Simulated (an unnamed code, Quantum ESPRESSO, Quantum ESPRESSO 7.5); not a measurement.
# Complex bands of BaZrO3, cubic perovskite type, lattice constant set to 4.186 Å

How good a tunnel barrier is BaZrO3, cubic perovskite type, lattice constant set to 4.186 Å?

Method: plane-wave DFT, LDA, PseudoDojo norm-conserving pseudopotentials (cross-check by the unnamed code with PAW datasets), in Quantum ESPRESSO 7.5.

### 1. The structure

The structure is cubic, space group Pm-3m (No. 221). Conventional cell: a = 4.186 Å, b = 4.186 Å, c = 4.186 Å, α = 90.00°, β = 90.00°, γ = 90.00°. Nearest to Ba lie 12 O at 2.96 Å. Nearest to O lie 2 Zr at 2.09 Å and 4 Ba at 2.96 Å. Nearest to Zr lie 6 O at 2.09 Å. Farther neighbours and most contacts between anions are not listed.

### 2. Ground state

pwcond needs a cell whose third axis lies along the current and stands perpendicular to the other two.

scf.in

```
&control
  prefix = 'scf'
  outdir = './out'
  pseudo_dir = './pseudo'
  calculation = 'scf'
  tprnfor = .true.
/
&system
  ibrav = 0
  nat = 5
  ntyp = 3
  ecutwfc = 72
  ecutrho = 288
  occupations = 'fixed'
  nbnd = 24
/
&electrons
  conv_thr = 1e-09
  mixing_beta = 0.6
  electron_maxstep = 120
/
ATOMIC_SPECIES
  Ba  137.3270  Ba.dojo-sr-lda-0.4.1-standard.upf
  O   15.9990  O.dojo-sr-lda-0.4.1-standard.upf
  Zr  91.2240  Zr.dojo-sr-lda-0.4.1-standard.upf
CELL_PARAMETERS angstrom
  4.18600000000000 0.00000000000000 0.00000000000000
  0.00000000000000 4.18600000000000 0.00000000000000
  0.00000000000000 0.00000000000000 4.18600000000000
ATOMIC_POSITIONS crystal
  Ba  0.000000000000 0.000000000000 0.000000000000
  O   0.500000000000 0.500000000000 0.000000000000
  Zr  0.500000000000 0.500000000000 0.500000000000
  O   0.500000000000 0.000000000000 0.500000000000
  O   0.000000000000 0.500000000000 0.500000000000
K_POINTS automatic
  6 6 6 0 0 0
```

On the command line:

```console
$ OMP_NUM_THREADS=1 mpirun -n 2 pw.x -nk 2 -in scf.in > scf.out
```

Log:

```text
Program PWSCF v.7.5 starts
[citation notice left out]

     Parallel version (MPI & OpenMP), running on       2 processor cores
     Number of MPI processes:                 2
     Threads/MPI process:                     1

     MPI processes distributed on     1 nodes
[...]
Current dimensions of program PWSCF are:
     Max number of different atomic species (ntypx) = 10
     Max number of k-points (npk) =  40000
     Max angular momentum in pseudopotentials (lmaxx) =  4
     Message from routine setup:
     using ibrav=0 with symmetry is DISCOURAGED, use correct ibrav instead

     K-points division:     npool     =       2
     Subspace diagonalization in iterative solution of the eigenvalue problem:
     a serial algorithm will be used

     G-vector sticks info
     --------------------
     sticks:   dense  smooth     PW     G-vecs:    dense   smooth      PW
     Sum        1433    1433    421                40747    40747    6451

     Using Slab Decomposition

     bravais-lattice index     =            0
     lattice parameter (alat)  =       7.9104  a.u.
     unit-cell volume          =     494.9875 (a.u.)^3
     number of atoms/cell      =            5
     number of atomic types    =            3
     number of electrons       =        40.00
     number of Kohn-Sham states=           24
     kinetic-energy cutoff     =      72.0000  Ry
     charge density cutoff     =     288.0000  Ry
     scf convergence threshold =      1.0E-09
     mixing beta               =       0.6000
     number of iterations used =            8  plain     mixing
     Exchange-correlation= SLA  PW   NOGX NOGC
                           (   1   4   0   0   0   0   0)

     celldm(1)=   7.910394  celldm(2)=   0.000000  celldm(3)=   0.000000
     celldm(4)=   0.000000  celldm(5)=   0.000000  celldm(6)=   0.000000

     crystal axes: (cart. coord. in units of alat)
               a(1) = (   1.000000   0.000000   0.000000 )
               a(2) = (   0.000000   1.000000   0.000000 )
               a(3) = (   0.000000   0.000000   1.000000 )

     reciprocal axes: (cart. coord. in units 2 pi/alat)
               b(1) = (  1.000000  0.000000  0.000000 )
               b(2) = (  0.000000  1.000000  0.000000 )
               b(3) = (  0.000000  0.000000  1.000000 )

     PseudoPot. # 1 for Ba read from file:
     ./pseudo/Ba.dojo-sr-lda-0.4.1-standard.upf
     Pseudo is Norm-conserving + core correction, Zval = 10.0
     Generated using ONCVPSP code by D. R. Hamann
     Using radial grid of 1912 points,  6 beta functions with:
                l(1) =   0
                l(2) =   0
                l(3) =   1
                l(4) =   1
                l(5) =   2
                l(6) =   2

     PseudoPot. # 2 for O  read from file:
     ./pseudo/O.dojo-sr-lda-0.4.1-standard.upf
     Pseudo is Norm-conserving + core correction, Zval =  6.0
     Generated using ONCVPSP code by D. R. Hamann
     Using radial grid of  926 points,  5 beta functions with:
                l(1) =   0
                l(2) =   0
                l(3) =   1
                l(4) =   1
                l(5) =   2

     PseudoPot. # 3 for Zr read from file:
     ./pseudo/Zr.dojo-sr-lda-0.4.1-standard.upf
     Pseudo is Norm-conserving + core correction, Zval = 12.0
     Generated using ONCVPSP code by D. R. Hamann
     Using radial grid of 1584 points,  6 beta functions with:
                l(1) =   0
                l(2) =   0
                l(3) =   1
                l(4) =   1
                l(5) =   2
                l(6) =   2

     atomic species   valence    mass     pseudopotential
     Ba               10.00   137.32700     Ba( 1.00)
     O                 6.00    15.99900     O ( 1.00)
     Zr               12.00    91.22400     Zr( 1.00)

     48 Sym. Ops., with inversion, found

   Cartesian axes

     site n.     atom                  positions (alat units)
         1        Ba     tau(   1) = (   0.0000000   0.0000000   0.0000000  )
         2        O      tau(   2) = (   0.5000000   0.5000000   0.0000000  )
         3        Zr     tau(   3) = (   0.5000000   0.5000000   0.5000000  )
         4        O      tau(   4) = (   0.5000000   0.0000000   0.5000000  )
         5        O      tau(   5) = (   0.0000000   0.5000000   0.5000000  )

     number of k points=    20
                       cart. coord. in units 2pi/alat
        k(    1) = (   0.0000000   0.0000000   0.0000000), wk =   0.0092593
        k(    2) = (   0.0000000   0.0000000   0.1666667), wk =   0.0555556
        k(    3) = (   0.0000000   0.0000000   0.3333333), wk =   0.0555556
        k(    4) = (   0.0000000   0.0000000  -0.5000000), wk =   0.0277778
        k(    5) = (   0.0000000   0.1666667   0.1666667), wk =   0.1111111
        k(    6) = (   0.0000000   0.1666667   0.3333333), wk =   0.2222222
        k(    7) = (   0.0000000   0.1666667  -0.5000000), wk =   0.1111111
        k(    8) = (   0.0000000   0.3333333   0.3333333), wk =   0.1111111
        k(    9) = (   0.0000000   0.3333333  -0.5000000), wk =   0.1111111
        k(   10) = (   0.0000000  -0.5000000  -0.5000000), wk =   0.0277778
[...]
k(   20) = (  -0.5000000  -0.5000000  -0.5000000), wk =   0.0092593

     Dense  grid:    40747 G-vectors     FFT dimensions: (  45,  45,  45)

     Estimated max dynamical RAM per process >      63.81 MB

     Estimated total dynamical RAM >     117.66 MB

     Check: negative core charge=   -0.000003

     Initial potential from superposition of free atoms

     starting charge      39.9839, renormalised to      40.0000
     Starting wfcs are   27 randomized atomic wfcs

     total cpu time spent up to now is        0.9 secs

     per-process dynamical memory:    50.0 Mb

     Self-consistent Calculation

     iteration #  1     ecut=    72.00 Ry     beta= 0.60
     Davidson diagonalization with overlap
     ethr =  1.00E-02,  avg # of iterations =  3.6

     total cpu time spent up to now is        2.7 secs

     total energy              =    -256.80445779 Ry
     estimated scf accuracy    <       1.53992634 Ry

     iteration #  2     ecut=    72.00 Ry     beta= 0.60
[...]
total energy              =    -257.12849101 Ry
     estimated scf accuracy    <       2.05983118 Ry

     iteration #  3     ecut=    72.00 Ry     beta= 0.60
[...]
total energy              =    -257.51477932 Ry
     estimated scf accuracy    <       0.01568461 Ry

     iteration #  4     ecut=    72.00 Ry     beta= 0.60
[...]
total energy              =    -257.52036738 Ry
     estimated scf accuracy    <       0.01269849 Ry

     iteration #  5     ecut=    72.00 Ry     beta= 0.60
[...]
total energy              =    -257.52353640 Ry
     estimated scf accuracy    <       0.00125169 Ry

     iteration #  6     ecut=    72.00 Ry     beta= 0.60
[...]
total energy              =    -257.52367580 Ry
     estimated scf accuracy    <       0.00006018 Ry

     iteration #  7     ecut=    72.00 Ry     beta= 0.60
[...]
total energy              =    -257.52371070 Ry
     estimated scf accuracy    <       0.00002755 Ry

     iteration #  8     ecut=    72.00 Ry     beta= 0.60
[...]
total energy              =    -257.52370512 Ry
     estimated scf accuracy    <       0.00001271 Ry

     iteration #  9     ecut=    72.00 Ry     beta= 0.60
[...]
total energy              =    -257.52370868 Ry
     estimated scf accuracy    <       0.00000056 Ry

     iteration # 10     ecut=    72.00 Ry     beta= 0.60
[...]
total energy              =    -257.52370871 Ry
     estimated scf accuracy    <       0.00000027 Ry

     iteration # 11     ecut=    72.00 Ry     beta= 0.60
[...]
total energy              =    -257.52370867 Ry
     estimated scf accuracy    <       0.00000014 Ry

     iteration # 12     ecut=    72.00 Ry     beta= 0.60
[...]
total energy              =    -257.52370869 Ry
     estimated scf accuracy    <          2.5E-09 Ry

     iteration # 13     ecut=    72.00 Ry     beta= 0.60
[...]
total energy              =    -257.52370869 Ry
     estimated scf accuracy    <          1.2E-09 Ry

     iteration # 14     ecut=    72.00 Ry     beta= 0.60
[...]
End of self-consistent calculation

          k = 0.0000 0.0000 0.0000 (  5137 PWs)   bands (ev):

   -37.1707 -15.5860 -15.4124 -15.4124 -15.4124  -6.4170  -6.1088  -6.1088
    -0.6686  -0.6686  -0.6686   8.1533   8.1533   8.1533   8.5912   8.5912
     8.5912   9.3974   9.3974   9.3974  12.7170  12.7170  12.7170  14.1872

          k = 0.0000 0.0000 0.1667 (  5117 PWs)   bands (ev):

   -37.1699 -15.6539 -15.4105 -15.4105 -15.3917  -6.4265  -6.1025  -5.9208
    -0.6506  -0.6506  -0.6094   7.7016   8.0577   8.0577   8.3395   8.3395
     8.3908   8.7355   9.3087   9.3087  12.8108  13.3393  13.3393  14.6251

          k = 0.0000 0.0000 0.3333 (  5122 PWs)   bands (ev):

   -37.1682 -15.7767 -15.4068 -15.4068 -15.3582  -6.5420  -6.0897  -5.4101
    -0.6141  -0.6141  -0.4926   6.5380   7.8163   7.8163   7.9720   7.9720
     8.0186   8.0434   9.2004   9.2004  13.0238  14.5827  14.5827  15.6536

          k = 0.0000 0.0000-0.5000 (  5078 PWs)   bands (ev):

   -37.1673 -15.8346 -15.4049 -15.4049 -15.3427  -6.6075  -6.0833  -5.1231
    -0.5956  -0.5956  -0.4349   5.9240   7.6747   7.6747   7.7832   7.8395
     7.8395   7.8897   9.1641   9.1641  13.1474  15.2957  15.2957  16.2500

          k = 0.0000 0.1667 0.1667 (  5119 PWs)   bands (ev):

   -37.1690 -15.6705 -15.4746 -15.4087 -15.3590  -6.3751  -5.9666  -5.9083
    -0.6929  -0.6294  -0.5385   7.4465   7.7601   7.8259   7.9576   8.1168
     8.5492   8.6096   9.0134   9.1981  13.3761  13.4567  13.6649  15.0997

          k = 0.0000 0.1667 0.3333 (  5087 PWs)   bands (ev):

   -37.1673 -15.7505 -15.4864 -15.4051 -15.3580  -6.4222  -5.9499  -5.4431
    -0.6747  -0.5861  -0.5013   6.5079   7.0457   7.5768   7.6977   7.7824
     8.1897   8.5946   8.9140   9.0694  13.5919  14.6185  14.6196  15.9579

[...]
highest occupied, lowest unoccupied level (ev):     9.5984   12.7170

!    total energy              =    -257.52370869 Ry
     estimated scf accuracy    <          6.7E-11 Ry

     The total energy is the sum of the following terms:
     one-electron contribution =     -50.16300319 Ry
     hartree contribution      =      49.15095472 Ry
     xc contribution           =     -58.27013252 Ry
     ewald contribution        =    -198.24152769 Ry

     convergence has been achieved in  14 iterations

     Forces acting on atoms (cartesian axes, Ry/au):

     atom    1 type  1   force =     0.00000000    0.00000000    0.00000000
     atom    2 type  2   force =     0.00000000    0.00000000    0.00000000
     atom    3 type  3   force =     0.00000000    0.00000000    0.00000000
     atom    4 type  2   force =     0.00000000    0.00000000    0.00000000
     atom    5 type  2   force =     0.00000000    0.00000000    0.00000000

     Total force =     0.000000     Total SCF correction =     0.000000

[...]
=------------------------------------------------------------------------------=
   JOB DONE.
=------------------------------------------------------------------------------=
```

Wall time 20 s (2 MPI ranks of Intel Xeon 6975P-C (Granite Rapids), shared host); peak memory 0.21 GiB.

This step gave:

- free energy: -3503.7886 eV
- valence top, on the run's zero: 9.598 eV
- conduction bottom, on the run's zero: 12.72 eV
- gap by band count: 3.119 eV

The program's own clock; routines nest. Time by routine:

| routine | wall time (s) | calls |
| --- | --- | --- |
| PWSCF | 19.3 | 1 |
| electrons | 18.2 | 1 |
| c_bands | 15.67 | 14 |
| cegterg | 12.56 | 140 |
| h_psi | 10.62 | 588 |
| vloc_psi | 8.66 | 588 |
| fftw | 8.66 | 20700 |
| sum_band | 2.35 | 14 |
| calbec | 1.1 | 628 |
| h_psi:calbec | 1.03 | 588 |
| init_run | 0.88 | 1 |
| add_vuspsi | 0.84 | 588 |
| init_us_2 | 0.64 | 300 |
| wfcinit | 0.58 | 1 |

The run needed 14 iterations to bring the estimated error under 1e-09 Ry.

[end of part 1 of 4]

[Logs are printed without paths, hosts, clocks, repeated set-up lines and the standing remarks that a program may print on its own settings, such as how far it seeks lower states.]

[Hosts, paths, dates, database ids (printed as entryN), source tags and the programs' standing remarks are cut or masked in the printed files.]

[Maps of the electrostatic potential energy from the unnamed code leave out the sawtooth potential of an applied field or a dipole correction, so their vacuum need not be flat; planar profiles and work functions include it.]
